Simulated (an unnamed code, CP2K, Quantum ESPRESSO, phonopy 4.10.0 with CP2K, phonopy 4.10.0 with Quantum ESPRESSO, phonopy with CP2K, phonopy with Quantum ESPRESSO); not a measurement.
# KBe3 (Fm-3m): zone-centre modes from displaced atoms

Wanted: relaxed cell and Γ modes of KBe3 (Fm-3m), from more than one program.

Calculated with the unnamed code; DFT PBE, scalar-relativistic, plane waves, PAW (first level).

Report form: the programs' logs are mostly left out.

The structure was built from a prototype and need not be the compound's stable phase.

## 1. Set-up

The structure is cubic, space group Fm-3m (No. 225). The conventional cell has a = 7.170 Å, b = 7.170 Å, c = 7.170 Å, α = 90.00°, β = 90.00°, γ = 90.00°. Nearest to K lie 8 Be at 3.10 Å. Nearest to Be lie 8 Be at 3.10 Å. Nearest to Be lie 4 Be at 3.10 Å and 4 K at 3.10 Å. Farther neighbours are not listed.

## 2. A first look

A cheap run with smearing and empty bands tells whether the crystal has a gap, which sets the smearing width and the k meshes later on.

Contents of input.yaml:

```yaml
crystal:
  lattice:
    - [-3.5851238, 0.0, 3.5851238]
    - [0.0, 3.5851238, 3.5851238]
    - [-3.5851238, 3.5851238, 0.0]
  atoms:
    - { symbol: K, position: [0.0, 0.0, 0.0] }
    - { symbol: Be, position: [0.5, 0.5, 0.5] }
    - { symbol: Be, position: [0.75, 0.75, 0.75] }
    - { symbol: Be, position: [0.25, 0.25, 0.25] }
kpoints:
  mp_grid: { grid: [4, 4, 4] }
hamiltonian:
  xc: pbe
scf:
  occupations: { method: gaussian, width: 0.1 }
output:
  forces: true
  stress: true
  eigenvalues: true
```

On the command line:

```sh
$ dft run input.yaml --threads 2 --pin off --max-ram 5120MiB --backend cpu --events-out ev --progress --plain --runs-dir out
```

Wall time 0.47 s (2 threads of Arm Neoverse V2, shared host); peak memory 0.29 GiB; 0.81 s of CPU time.

Worked out from the results:

| Item | Value |
| --- | --- |
| pressure | -6.759 GPa |
| volume per atom | 23.04 Å³ |
| gap on the k-mesh | 0 eV |

No gap opens on this mesh, so smearing is kept; the start stands at -6.8 GPa.

## 3. Relaxing the cell and atoms

Harmonic phonons need atoms free of forces, and the cell at zero pressure is wanted, so the reference level first brings cell and atoms to rest.

Changes to input.yaml since step 2:

```diff
@@ -11,3 +11,3 @@
 kpoints:
-  mp_grid: { grid: [4, 4, 4] }
+  mp_grid: { grid: [8, 8, 8] }
 hamiltonian:
@@ -20 +20,6 @@
   eigenvalues: true
+relax:
+  adjacent_minimum: "off"
+  f_tol: 0.005
+  max_steps: 80
+  cell: { stress_tol: 0.05 }
```

Elapsed: 5.8 s, on 2 threads; peak memory 0.36 GiB; 11 s of CPU time.

The steps of the relaxation:

```tsv
step	energy less that of the first step (eV)	largest force component (eV/Å)	pressure (GPa)	volume (Å³)
1	0.0000	0.0000	-6.52	92.16
2	-0.4714	0.0000	-4.88	79.33
3	-0.6968	0.0000	-0.70	67.75
4	-0.6993	0.0000	0.24	66.14
5	-0.6996	0.0000	0.01	66.52
6*	-0.6988	0.0000	-0.01	66.52
```

Relaxation steps marked * repeat the geometry before them on a plane-wave basis chosen anew for their cell, so energy and pressure can jump there.

The run keeps the 48 symmetry operations that it works with, so distortions that break them were not tested.

```tsv
conventional cell, symmetrised	before	after	change
a (Å)	7.170	6.432	-10.3 %
b (Å)	7.170	6.432	-10.3 %
c (Å)	7.170	6.432	-10.3 %
volume (Å³/atom)	23.04	16.63	-27.8 %
```

Final coordinates:

```xyz
4
Lattice="-3.2159 0.0000 3.2159 0.0000 3.2159 3.2159 -3.2159 3.2159 0.0000" Properties=species:S:1:pos:R:3 pbc="T T T"
K     0.0000    0.0000    0.0000
Be   -3.2159    3.2159    3.2159
Be   -4.8239    4.8239    4.8239
Be   -1.6080    1.6080    1.6080
```

Worked out from the results:

| Item | Value |
| --- | --- |
| pressure | -0.008651 GPa |
| volume per atom | 16.63 Å³ |

## 4. Relaxing the cell and atoms

The relaxed cell has no gap, so the search is taken up again with smearing on a denser mesh.

input.yaml, the sections that differ from step 3:

```yaml
crystal:
  lattice:
    - [-3.2159243922, 0.0, 3.2159243922]
    - [0.0, 3.2159243922, 3.2159243922]
    - [-3.2159243922, 3.2159243922, 0.0]
  atoms:
    - { symbol: K, position: [0.0, 0.0, 0.0] }
    - { symbol: Be, position: [0.5, 0.5, 0.5] }
    - { symbol: Be, position: [0.75, 0.75, 0.75] }
    - { symbol: Be, position: [0.25, 0.25, 0.25] }
kpoints:
  mp_grid: { grid: [10, 10, 10] }
output:
  forces: true
  stress: true
  eigenvalues: true
  write_density: true
  write_potential: true
  elf: true
  volumetric_format: npy
# hamiltonian, scf, relax: as in step 3
```

Elapsed: 2.5 s, on 2 threads; peak memory 0.35 GiB; 4.7 s of CPU time.

Little changed from the start: no atom moved by 0.005 Å and no cell edge by 0.1 %.

Worked out from the results:

```
pressure : 0.006195 GPa
```

## 5. Tight relaxation

Linear response wants forces and stress near zero, so the relaxation is tightened. Mesh or smearing change with it, which can move the cell a little.

input.yaml, the sections that differ from step 4:

```yaml
scf:
  occupations: { method: methfessel_paxton, width: 0.15 }
output:
  forces: true
  stress: true
  eigenvalues: true
relax:
  adjacent_minimum: "off"
  f_tol: 0.001
  max_steps: 60
  cell: { stress_tol: 0.01 }
# crystal, kpoints, hamiltonian: as in step 4
```

Wall time 3.1 s (2 threads); peak memory 0.34 GiB; 6 s of CPU time.

Little changed from the start: no atom moved by 0.005 Å and no cell edge by 0.1 %.

Numbers from this step:

- pressure: -0.008772 GPa
- volume per atom: 16.64 Å³

The pressure is down to 0.009 GPa, small enough for phonons.

## 6. Linear response in the unnamed code

Linear response needs no supercell and no finite shift, so it serves as the reference.

Contents of input.yaml:

```yaml
crystal:
  lattice:
    - [-3.2166672739, 0.0, 3.2166672739]
    - [0.0, 3.2166672739, 3.2166672739]
    - [-3.2166672739, 3.2166672739, 0.0]
  atoms:
    - { symbol: K, position: [0.0, 0.0, 0.0] }
    - { symbol: Be, position: [0.5, 0.5, 0.5] }
    - { symbol: Be, position: [0.75, 0.75, 0.75] }
    - { symbol: Be, position: [0.25, 0.25, 0.25] }
kpoints:
  mp_grid: { grid: [10, 10, 10] }
hamiltonian:
  xc: pbe
scf:
  occupations: { method: fermi_dirac, width: 0.1 }
output:
  eigenvalues: true
phonons:
  method: dfpt
```

The job ended after 13 s (2 threads; peak memory 0.56 GiB; 25 s of CPU time).

Numbers from this step:

- sum-rule residual before enforcement: 5.45e-5 eV/Å²
- highest optical zone-centre mode (no LO-TO term): 337.9 cm⁻¹
- lowest optical zone-centre mode: -213.4 cm⁻¹

No LO-TO term; unit eigenvectors of the mass-weighted matrix. Modes at Γ, with each element's share of the kinetic energy (negative means imaginary):

```tsv
mode	frequency (cm⁻¹)	symmetry	K %	Be %
1	-213.4	T2g	0	100
2	-213.4	T2g	0	100
3	-213.4	T2g	0	100
4	0.0	T1u	59	41
5	0.0	T1u	59	41
6	0.0	T1u	59	41
7	99.4	T1u	1	99
8	99.4	T1u	1	99
9	99.4	T1u	1	99
10	337.9	T1u	39	61
11	337.9	T1u	39	61
12	337.9	T1u	39	61
```

Displacements in mode 2 (-213.4 cm⁻¹), the largest set to 1:
```
K1   0.00  0.00  0.00
Be2  0.00  0.00  0.00
Be3  0.19  0.53  1.00
Be4 -0.19 -0.53 -1.00
```

Displacements in mode 7 (99.4 cm⁻¹), the largest set to 1:
```
K1  -0.01 -0.07 -0.01
Be2  0.15  1.00  0.15
Be3 -0.05 -0.36 -0.05
Be4 -0.05 -0.36 -0.05
```

The lowest optical mode at Γ is imaginary, 213i cm⁻¹.

## 7. Relaxing the cell, Quantum ESPRESSO PBE

A level has its own equilibrium cell, which is sought here; levels that aren't relaxed below take the first one's cell. Plane waves with GBRV ultrasoft potentials: the basis doesn't move with the atoms and converges with the cutoff.

This step: DFT PBE, plane waves, GBRV ultrasoft pseudopotentials (Quantum ESPRESSO 7.5).

Contents of relax.py:

```python
import os
import numpy as np
from ase.io import read, write
from ase.calculators.espresso import Espresso, EspressoProfile
from ase.constraints import FixSymmetry
from ase.optimize import BFGS
from ase.filters import FrechetCellFilter

def calculator(label):
    return Espresso(profile=EspressoProfile(command='mpirun -n 2 pw.x -nk 2', pseudo_dir=os.path.abspath('pseudo')), directory=label,
                    pseudopotentials={'K': 'K.upf', 'Be': 'Be.upf'}, kpts=(10, 10, 10),
                    input_data=dict(ecutwfc=45.0, ecutrho=270.0, occupations='smearing', smearing='fd', degauss=0.00735, conv_thr=1e-10,
                                    mixing_beta=0.7, electron_maxstep=200, tprnfor=True, tstress=True))

atoms = read('POSCAR')
atoms.set_constraint(FixSymmetry(atoms, symprec=1e-3))
atoms.calc = calculator('relax')
opt = BFGS(FrechetCellFilter(atoms), trajectory='relax.traj')
if not opt.run(fmax=0.002, steps=80):
    raise RuntimeError('relaxation not converged')
print('cell', atoms.cell.cellpar().round(4), 'volume per atom', round(atoms.get_volume() / len(atoms), 4))
```

Contents of POSCAR:

```
K  Be
 1.0000000000000000
    -3.2166672739339877   -0.0000000000000000    3.2166672739339877
     0.0000000000000000    3.2166672739339877    3.2166672739339877
    -3.2166672739339877    3.2166672739339877   -0.0000000000000000
 K   Be 
   1   3
Direct
  0.0000000000000000 -0.0000000000000000  0.0000000000000000
  0.5000000000000000  0.5000000000000000  0.5000000000000000
  0.7500000000000000  0.7500000000000000  0.7500000000000000
  0.2500000000000000  0.2500000000000000  0.2500000000000000
```

On the command line:

```sh
$ python relax.py
```

Relaxation path:

```tsv
step	energy less that of the first step (eV)	volume (Å³)
1	0.0000	66.57
2	0.0000	66.55
3	0.0001	66.22
```

```tsv
conventional cell, symmetrised	before	after	change
a (Å)	6.433	6.422	-0.2 %
b (Å)	6.433	6.422	-0.2 %
c (Å)	6.433	6.422	-0.2 %
volume (Å³/atom)	16.64	16.56	-0.5 %
```

The relaxed structure:

```xyz
4
Lattice="-3.2111 0.0000 3.2111 0.0000 3.2111 3.2111 -3.2111 3.2111 0.0000" Properties=species:S:1:pos:R:3 pbc="T T T"
K     0.0000    0.0000    0.0000
Be   -3.2111    3.2111    3.2111
Be   -4.8167    4.8167    4.8167
Be   -1.6056    1.6056    1.6056
```

Numbers from this step:

* volume per atom: 16.56 Å³

Its volume is 0.5 % below that of the first level.

## 8. Displaced cells, Quantum ESPRESSO PBE (own cell)

At the zone centre all cells move alike, so single atoms of the unit cell are moved, by 0.03 Å along the few directions that symmetry leaves unlike.

Contents of forces.py:

```python
import os
import numpy as np
from ase.io import read, write
from ase.calculators.espresso import Espresso, EspressoProfile
from glob import glob

def calculator(label):
    return Espresso(profile=EspressoProfile(command='mpirun -n 2 pw.x -nk 2', pseudo_dir=os.path.abspath('pseudo')), directory=label,
                    pseudopotentials={'K': 'K.upf', 'Be': 'Be.upf'}, kpts=(10, 10, 10),
                    input_data=dict(ecutwfc=45.0, ecutrho=270.0, occupations='smearing', smearing='fd', degauss=0.00735, conv_thr=1e-10,
                                    mixing_beta=0.7, electron_maxstep=200, tprnfor=True, tstress=False))

forces = []
for name in sorted(glob('POSCAR-*')):
    atoms = read(name, format='vasp')
    atoms.calc = calculator(name.replace('POSCAR', 'disp'))
    forces.append(atoms.get_forces())
    print(name, 'energy', round(atoms.get_potential_energy(), 6), 'eV  largest force', round(float(abs(forces[-1]).max()), 5), 'eV/A', flush=True)
np.save('forces.npy', np.array(forces))
```

Contents of POSCAR:

```
K  Be
 1.0000000000000000
    -3.2111079000000013    0.0000000000000000    3.2111079000000013
     0.0000000000000000    3.2111079000000000    3.2111079000000018
    -3.2111079000000013    3.2111078999999996    0.0000000000000000
 K   Be 
   1   3
Direct
 -0.0000000000000000  0.0000000000000000  0.0000000000000000
  0.5000000000000000  0.5000000000000001  0.5000000000000000
  0.7500000000000000  0.7500000000000001  0.7500000000000000
  0.2500000000000000  0.2500000000000001  0.2500000000000000
```

Contents of displace.py:

```python
import phonopy
from phonopy.interface.calculator import read_crystal_structure, write_supercells_with_displacements

cell, info = read_crystal_structure('POSCAR', interface_mode='vasp')
ph = phonopy.Phonopy(cell, supercell_matrix=[1, 1, 1], primitive_matrix='P')
ph.generate_displacements(distance=0.03)
write_supercells_with_displacements('vasp', ph.supercell, ph.supercells_with_displacements)
ph.save('phonopy_disp.yaml')
print(len(ph.supercells_with_displacements), 'displaced supercells of', len(ph.supercell), 'atoms')
```

On the command line:

```sh
$ python displace.py
$ python forces.py
```

The largest force components lie between 0.032 and 0.14 eV/Å.

## 9. Force constants by phonopy, Quantum ESPRESSO PBE (own cell)

Forces over shifts give the constants, symmetry fills in the rest, and the drift of the forces is removed so that the acoustic modes vanish at Γ.

Contents of phonons.py:

```python
import numpy as np
import phonopy

ph = phonopy.load('phonopy_disp.yaml', produce_fc=False, is_nac=False)
f = np.load('forces.npy')
ph.forces = f - f.mean(axis=1, keepdims=True)
ph.produce_force_constants()
ph.symmetrize_force_constants()
ph.run_qpoints([[0, 0, 0]])
print('THz', np.round(ph.qpoints.frequencies[0], 3))
ph.set_irreps([0, 0, 0], degeneracy_tolerance=0.05)
ph.show_irreps()
```

On the command line:

```sh
$ python phonons.py
```

Worked out from the results:

| Item | Value |
| --- | --- |
| highest optical zone-centre mode (no LO-TO term) | 339.4 cm⁻¹ |
| lowest optical zone-centre mode | -213.1 cm⁻¹ |

No LO-TO term; unit eigenvectors of the mass-weighted matrix. The modes at Γ (shares of kinetic energy by element, %) (negative means imaginary):

```tsv
mode	frequency (cm⁻¹)	symmetry	K %	Be %
1	-213.1	T2g	0	100
2	-213.1	T2g	0	100
3	-213.1	T2g	0	100
4	0.0	T1u	59	41
5	0.0	T1u	59	41
6	0.0	T1u	59	41
7	111.6	T1u	1	99
8	111.6	T1u	1	99
9	111.6	T1u	1	99
10	339.4	T1u	39	61
11	339.4	T1u	39	61
12	339.4	T1u	39	61
```

The highest optical mode goes from 337.9 cm⁻¹ in the first level to 339.4 cm⁻¹, in a cell 0.5 % smaller.

## 10. Side by side: unnamed-code PBE and Quantum ESPRESSO PBE GBRV ultrasoft 45 (own cell)

Both runs label their modes, so like is set beside like.

Worked out from the results:

| Item | Value |
| --- | --- |
| root-mean-square difference | 7.1 cm⁻¹ |
| largest difference | 12.2 cm⁻¹ |

Optical modes, paired by symmetry label. Frequencies side by side, by row:

```tsv
q (reciprocal lattice)	mode	unnamed-code PBE (cm⁻¹)	Quantum ESPRESSO PBE GBRV ultrasoft 45 (own cell) (cm⁻¹)
0 0 0	1	-213.4	-213.1
0 0 0	2	-213.4	-213.1
0 0 0	3	-213.4	-213.1
0 0 0	7	99.4	111.6
0 0 0	8	99.4	111.6
0 0 0	9	99.4	111.6
0 0 0	10	337.9	339.4
0 0 0	11	337.9	339.4
0 0 0	12	337.9	339.4
```

The largest difference on the solved modes is 12.2 cm⁻¹, 3.6 % of the first level's highest frequency, on a mode that goes from 99 to 112 cm⁻¹.

## 11. Forces on displaced atoms, CP2K GFN1-xTB

Extended tight binding keeps a minimal basis and fitted matrix elements, to save cost against DFT; its parameters were fitted to molecules.

This step: GFN1-xTB tight binding, periodic (CP2K 2026.2).

Contents of forces.py:

```python
import os
import numpy as np
from ase.io import read, write
from ase.calculators.cp2k import CP2K
from glob import glob

INP = '''&FORCE_EVAL
 &DFT
  &QS
   METHOD xTB
   EPS_DEFAULT 1E-12
   &XTB
    GFN_TYPE 1
    DO_EWALD T
    CHECK_ATOMIC_CHARGES F
   &END
  &END
  &POISSON
   &EWALD
    EWALD_TYPE SPME
    ALPHA 1.0
    GMAX 75
   &END
  &END
  &KPOINTS
   SCHEME MONKHORST-PACK 10 10 10
   GAMMA_CENTERED T
  &END
  &SCF
   EPS_SCF 1E-6
   SCF_GUESS ATOMIC
   ADDED_MOS 8
   &DIAGONALIZATION
   &END
   &MIXING
    METHOD BROYDEN_MIXING
    ALPHA 0.2
    NBUFFER 10
   &END
   &SMEAR
    METHOD FERMI_DIRAC
    ELECTRONIC_TEMPERATURE 1160
   &END
  &END
 &END
&END'''

def calculator(label):
    return CP2K(command='mpirun -n 2 cp2k.psmp -s', label=label, xc=None, basis_set=None, basis_set_file=None, potential_file=None,
                pseudo_potential=None, cutoff=None, max_scf=200, poisson_solver=None, stress_tensor=False, print_level='MEDIUM', inp=INP)

forces = []
for name in sorted(glob('POSCAR-*')):
    atoms = read(name, format='vasp')
    atoms.calc = calculator(name.replace('POSCAR', 'disp'))
    forces.append(atoms.get_forces())
    print(name, 'energy', round(atoms.get_potential_energy(), 6), 'eV  largest force', round(float(abs(forces[-1]).max()), 5), 'eV/A', flush=True)
    atoms.calc.close()
np.save('forces.npy', np.array(forces))
```

Contents of POSCAR:

```
K  Be
 1.0000000000000000
    -3.2166672739339877   -0.0000000000000000    3.2166672739339877
     0.0000000000000000    3.2166672739339877    3.2166672739339877
    -3.2166672739339877    3.2166672739339877   -0.0000000000000000
 K   Be 
   1   3
Direct
  0.0000000000000000 -0.0000000000000000  0.0000000000000000
  0.5000000000000000  0.5000000000000000  0.5000000000000000
  0.7500000000000000  0.7500000000000000  0.7500000000000000
  0.2500000000000000  0.2500000000000000  0.2500000000000000
```

displace.py is that of step 8.

On the command line:

```sh
$ python displace.py
$ python forces.py
```

The largest force components lie between 0.018 and 0.094 eV/Å.

## 12. From forces to phonons, CP2K GFN1-xTB

phonons.py is that of step 9.

On the command line:

```sh
$ python phonons.py
```

Numbers from this step:

- highest optical zone-centre mode (no LO-TO term): 298.4 cm⁻¹
- lowest optical zone-centre mode: -181.0 cm⁻¹

No LO-TO term; unit eigenvectors of the mass-weighted matrix. Modes at Γ, with each element's share of the kinetic energy (negative means imaginary):

```tsv
mode	frequency (cm⁻¹)	symmetry	K %	Be %
1	-181.0	T1u	5	95
2	-181.0	T1u	5	95
3	-181.0	T1u	5	95
4	-26.6	T2g	0	100
5	-26.6	T2g	0	100
6	-26.6	T2g	0	100
7	0.0	T1u	59	41
8	0.0	T1u	59	41
9	0.0	T1u	59	41
10	298.4	T1u	36	64
11	298.4	T1u	36	64
12	298.4	T1u	36	64
```

The highest optical mode goes from 338 cm⁻¹ in the first level to 298 cm⁻¹ in the same cell, which was relaxed with PBE and not with GFN1-xTB.

## 13. The two compared: unnamed-code PBE and CP2K GFN1-xTB

Worked out from the results:

```
root-mean-square difference : 195.9 cm⁻¹
largest difference          : 280.4 cm⁻¹
```

Optical modes, paired by symmetry label. Frequencies side by side, by row:

```tsv
q (reciprocal lattice)	mode	unnamed-code PBE (cm⁻¹)	CP2K GFN1-xTB (cm⁻¹)
0 0 0	1	-213.4	-26.6
0 0 0	2	-213.4	-26.6
0 0 0	3	-213.4	-26.6
0 0 0	7	99.4	-181
0 0 0	8	99.4	-181
0 0 0	9	99.4	-181
0 0 0	10	337.9	298.4
0 0 0	11	337.9	298.4
0 0 0	12	337.9	298.4
```

The largest difference on the solved modes is 280.4 cm⁻¹, 83 % of the first level's highest frequency, on a mode that goes from 99 to 181i cm⁻¹.

## 14. The ladder

Results are set side by side.

Optical modes at the zone centre, no LO-TO term. Levels:

```tsv
level	volume (Å³/atom)	highest (cm⁻¹)	median (cm⁻¹)	lowest optical (cm⁻¹)	imaginary modes	CPU time (s)
unnamed-code PBE	16.64	337.9	99.4	-213.4	3	25.2
Quantum ESPRESSO PBE GBRV ultrasoft 45 (own cell)	16.55	339.4	111.6	-213.1	3	-
CP2K GFN1-xTB	16.64	298.4	-26.6	-181	6	-
```

The highest mode spans 298.4 to 339.4 cm⁻¹ over the rows.

## 15. What came out

```
space group after relaxation                                                       : Fm-3m
volume per atom                                                                    : 16.6 Å³
highest and lowest optical mode, unnamed-code PBE                                        : 338 and -213 cm⁻¹
highest and lowest optical mode, Quantum ESPRESSO PBE GBRV ultrasoft 45 (own cell) : 339 and -213 cm⁻¹
highest and lowest optical mode, CP2K GFN1-xTB                                     : 298 and -181 cm⁻¹
highest optical zone-centre mode (no LO-TO term) (first level)                     : 337.9 cm⁻¹
```

What this shows: With unnamed-code PBE the optical modes of KBe3 at the zone centre run from 213i to 338 cm⁻¹, so the structure is a saddle point at this level. In the first level's cell, CP2K GFN1-xTB misses unnamed-code PBE by 58 % of its highest frequency (root mean square). Each in its own relaxed cell, Quantum ESPRESSO PBE GBRV ultrasoft 45 misses unnamed-code PBE by 2.1 % of its highest frequency (root mean square). Quantum ESPRESSO PBE GBRV ultrasoft 45 (own cell) and CP2K GFN1-xTB stand 60 % apart by the same measure. Imaginary modes count as negative numbers here; near zero a small change of the force constants moves a frequency far, so these shares overstate differences in soft modes and another measure could rank the levels otherwise. Run on this crystal but set aside and not shown: CP2K PBE DZVP-MOLOPT-SR-GTH (Gaussian sets with semicore s-block shells gave wrong forces in tests; it missed the first level by 4.2 % in the root mean square). Every level has imaginary modes at the zone centre, so this structure is a saddle point. Fitted and semiempirical models are trusted only near the systems that they were fitted to. These are harmonic frequencies at zero temperature: anharmonic shifts and linewidths and thermal expansion are left out. In a metal the frequencies hang on the k mesh and the smearing, most of all near Kohn anomalies. The runs are without spin polarisation, although the cell has an odd electron count or an open d or f shell, so a magnetic state was not tested. The structure is a hypothetical one, built on a prototype. The electrons are smeared by 0.0999611 eV in the forces, which acts like an electron temperature; in a metal or semimetal, modes can move by several per cent with it and with the k mesh.

[Host names and launcher messages were left out of these logs when they were recorded.]

[Logs are printed without paths, hosts, clocks, repeated set-up lines and the standing remarks that a program may print on its own settings, such as how far it seeks lower states.]

[Hosts, paths, dates, database ids (printed as entryN), source tags and the programs' standing remarks are cut or masked in the printed files.]
